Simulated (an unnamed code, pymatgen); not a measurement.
**Simulating diffraction from CrSeS**

Aim: the powder lines of CrSeS, from the structure by a short script. The structure is made up (other elements in a known structure type) and was relaxed with DFT (PBE) in that symmetry; it need not be stable.

Library: pymatgen 2026.9.24; kinematic powder X-ray diffraction, neutral independent atoms without anomalous dispersion, Lorentz-polarisation factor of an unpolarised beam without monochromator. For the neutron runs: kinematic powder neutron diffraction, constant wavelength, bound coherent scattering lengths of natural elements, Lorentz factor 1/(sin² θ cos θ), nuclear scattering alone.

## Run 1: Cu Kα1 X-rays, λ = 1.54056 Å

run.py:

```python
from pymatgen.analysis.diffraction.xrd import XRDCalculator
from pymatgen.core import Lattice, Structure

s = Structure.from_spacegroup(
    "R3m", Lattice.hexagonal(3.1272, 21.54453),
    ["Se", "Cr", "S"],
    [[0, 0, 0.26206],
     [0, 0, 0.00369],
     [1/3, 2/3, 0.06985]], tol=1e-3)
print(s.composition.formula, "|", len(s), "sites | density %.3f g/cm^3" % s.density)
calc = XRDCalculator(wavelength="CuKa1")
pat = calc.get_pattern(s, two_theta_range=(0, 60))
print("2theta      d       I   hkl x multiplicity")
for tt, d, i, hkls in zip(pat.x, pat.d_hkls, pat.y, pat.hkls):
    if i >= 1:
        print("%7.3f %7.4f %7.2f  " % (tt, d, i) + " ".join("(" + " ".join(map(str, h["hkl"])) + ")x%d" % h["multiplicity"] for h in hkls))
```

```console
$ python run.py
```

```text
Cr3 Se3 S3 | 9 sites | density 4.451 g/cm^3
2theta      d       I   hkl x multiplicity
 12.315  7.1815  100.00  (0 0 0 3)x2
 24.774  3.5908    5.62  (0 0 0 6)x2
 33.316  2.6871   33.77  (1 0 -1 1)x12
 34.108  2.6265    5.55  (1 0 -1 2)x12
 37.127  2.4196   26.61  (1 0 -1 4)x12
 37.541  2.3938    2.22  (0 0 0 9)x2
 39.259  2.2929   20.75  (1 0 -1 5)x12
 44.526  2.0332   27.36  (1 0 -1 7)x12
 47.578  1.9096   26.06  (1 0 -1 8)x12
 50.813  1.7954    5.07  (0 0 0 12)x2
 54.370  1.6860    1.45  (1 0 -1 10)x12
 58.071  1.5871    4.60  (1 0 -1 11)x12
 59.027  1.5636   15.78  (2 -1 -1 0)x6
```

Run time: 1.2 s on 4 threads of Arm Neoverse V1, on a shared host, peak memory 0.22 GiB.

13 lines are printed; the strongest is 003 at 12.31° (d = 7.181 Å).

## Run 2: neutrons of λ = 1.909 Å

sample.cif:

```cif
data_sample
_cell_length_a 3.12720
_cell_length_b 3.12720
_cell_length_c 21.54453
_cell_angle_alpha 90.0000
_cell_angle_beta 90.0000
_cell_angle_gamma 120.0000
_space_group_name_H-M_alt 'R3m'
_space_group_IT_number 160
loop_
_space_group_symop_operation_xyz
  'x,y,z'
  '-y,x-y,z'
  '-x+y,-x,z'
  '-y,-x,z'
  '-x+y,y,z'
  'x,x-y,z'
  'x+666667/1000000,y+333333/1000000,z+333333/1000000'
  '-y+666667/1000000,x-y+333333/1000000,z+333333/1000000'
  '-x+y+666667/1000000,-x+333333/1000000,z+333333/1000000'
  '-y+666667/1000000,-x+333333/1000000,z+333333/1000000'
  '-x+y+666667/1000000,y+333333/1000000,z+333333/1000000'
  'x+666667/1000000,x-y+333333/1000000,z+333333/1000000'
  'x+333333/1000000,y+666667/1000000,z+666667/1000000'
  '-y+333333/1000000,x-y+666667/1000000,z+666667/1000000'
  '-x+y+333333/1000000,-x+666667/1000000,z+666667/1000000'
  '-y+333333/1000000,-x+666667/1000000,z+666667/1000000'
  '-x+y+333333/1000000,y+666667/1000000,z+666667/1000000'
  'x+333333/1000000,x-y+666667/1000000,z+666667/1000000'
loop_
_atom_site_label
_atom_site_type_symbol
_atom_site_fract_x
_atom_site_fract_y
_atom_site_fract_z
_atom_site_occupancy
  Se1 Se 0.000000 0.000000 0.26206 1
  Cr1 Cr 0.000000 0.000000 0.00369 1
  S1 S 0.333333 0.666667 0.06985 1
```

Contents of run.py:

```python
from pymatgen.analysis.diffraction.neutron import NDCalculator
from pymatgen.core import Structure

s = Structure.from_file("sample.cif")
print(s.composition.formula, "|", len(s), "sites | density %.3f g/cm^3" % s.density)
calc = NDCalculator(wavelength=1.909)
pat = calc.get_pattern(s, two_theta_range=(10, 95))
rows = sorted(zip(pat.y, pat.x, pat.d_hkls, pat.hkls), key=lambda r: -r[0])[:25]
print("the strongest lines\n     I   2theta       d  hkl")
for i, tt, d, hkls in rows:
    print("%6.1f %8.3f %7.4f  " % (i, tt, d) + " ".join("(" + " ".join(map(str, h["hkl"])) + ")x%d" % h["multiplicity"] for h in hkls))
```

```console
$ python run.py
```

```text
Cr3 Se3 S3 | 9 sites | density 4.451 g/cm^3
the strongest lines
     I   2theta       d  hkl
 100.0   15.276  7.1815  (0 0 0 3)x2
  70.8   59.978  1.9096  (1 0 -1 8)x12
  70.2   55.999  2.0332  (1 0 -1 7)x12
  69.2   41.614  2.6871  (1 0 -1 1)x12
  61.6   75.244  1.5636  (2 -1 -1 0)x6
  50.5   46.468  2.4196  (1 0 -1 4)x12
  43.1   49.200  2.2929  (1 0 -1 5)x12
  34.5   77.328  1.5278  (2 -1 -1 3)x12
  23.1   89.866  1.3515  (2 0 -2 1)x12
  20.6   83.490  1.4336  (2 -1 -1 6)x12
  20.3   84.944  1.4136  (1 0 -1 13)x12
  19.9   93.241  1.3133  (2 0 -2 4)x12
  17.3   73.945  1.5871  (1 0 -1 11)x12
  17.2   42.620  2.6265  (1 0 -1 2)x12
  17.1   93.628  1.3091  (2 -1 -1 9)x12
  17.0   91.023  1.3380  (1 0 -1 14)x12
  16.7   30.832  3.5908  (0 0 0 6)x2
  15.9   83.296  1.4363  (0 0 0 15)x2
  14.7   64.233  1.7954  (0 0 0 12)x2
   7.1   46.998  2.3938  (0 0 0 9)x2
   6.0   90.541  1.3435  (2 0 -2 2)x12
   5.6   68.961  1.6860  (1 0 -1 10)x12
```

Run time: 1.2 s on 4 threads of Arm Neoverse V1, on a shared host, peak memory 0.22 GiB.

22 lines are printed; the strongest is 003 at 15.28° (d = 7.181 Å).

## Run 3

run.py:

```python
from pymatgen.analysis.diffraction.xrd import XRDCalculator
from pymatgen.core import Structure

s = Structure.from_file("sample.cif")
print(s.composition.formula, "|", len(s), "sites | density %.3f g/cm^3" % s.density)
calc = XRDCalculator(wavelength="CuKa", debye_waller_factors={"Se": -2.0, "Cr": -2.0, "S": -2.0})
pat = calc.get_pattern(s, two_theta_range=(10, 75))
print("2theta      d       I   hkl x multiplicity")
for tt, d, i, hkls in zip(pat.x, pat.d_hkls, pat.y, pat.hkls):
    if i >= 1:
        print("%7.3f %7.4f %7.2f  " % (tt, d, i) + " ".join("(" + " ".join(map(str, h["hkl"])) + ")x%d" % h["multiplicity"] for h in hkls))
```

```console
$ python run.py
```

```text
Cr3 Se3 S3 | 9 sites | density 4.451 g/cm^3
2theta      d       I   hkl x multiplicity
 12.325  7.1815  100.00  (0 0 0 3)x2
 24.795  3.5908    5.96  (0 0 0 6)x2
 33.345  2.6871   38.04  (1 0 -1 1)x12
 34.137  2.6265    6.30  (1 0 -1 2)x12
 37.159  2.4196   30.96  (1 0 -1 4)x12
 37.573  2.3938    2.59  (0 0 0 9)x2
 39.293  2.2929   24.61  (1 0 -1 5)x12
 44.564  2.0332   34.17  (1 0 -1 7)x12
 47.620  1.9096   33.61  (1 0 -1 8)x12
 50.858  1.7954    6.78  (0 0 0 12)x2
 54.418  1.6860    2.03  (1 0 -1 10)x12
 58.124  1.5871    6.70  (1 0 -1 11)x12
 59.081  1.5636   23.29  (2 -1 -1 0)x6
 60.609  1.5278   13.11  (2 -1 -1 3)x12
 64.924  1.4363    5.35  (0 0 0 15)x2
 65.062  1.4336    3.75  (2 -1 -1 6)x12
 66.098  1.4136    5.81  (1 0 -1 13)x12
 69.562  1.3515    6.29  (2 0 -2 1)x12
 70.031  1.3435    1.15  (2 0 -2 2)x12
 70.365  1.3380    3.85  (1 0 -1 14)x12
 71.893  1.3133    6.14  (2 0 -2 4)x12
 72.158  1.3091    3.59  (2 -1 -1 9)x12
 73.277  1.2918    5.33  (2 0 -2 5)x12
```

Run time: 1.2 s on 4 threads of Arm Neoverse V1 (shared host), peak memory 0.22 GiB.

What went wrong?

The fault: negative Debye-Waller factor. A negative B lifts high-angle lines and has no physical meaning; in a refinement it flags absorption or a wrong atom type. This output isn't the pattern of the compound under the conditions meant.

**Reading.** The cell of run 1 is trigonal, R3m. All indices obey -h+k+l=3n, so the lattice is rhombohedrally centred (R). The space group sets no further condition on zones or rows. Absences alone leave R3, R-3, R32, R3m and R-3m; intensities must choose among them. pymatgen writes hexagonal indices with four numbers and prints one member of each family of equal d, which need not be the member that the centring allows; its multiplicities count absent members too.

[Logs are printed without paths, hosts, clocks, repeated set-up lines and the standing remarks that a program may print on its own settings, such as how far it seeks lower states.]

[A formula made up here can match a known compound.]
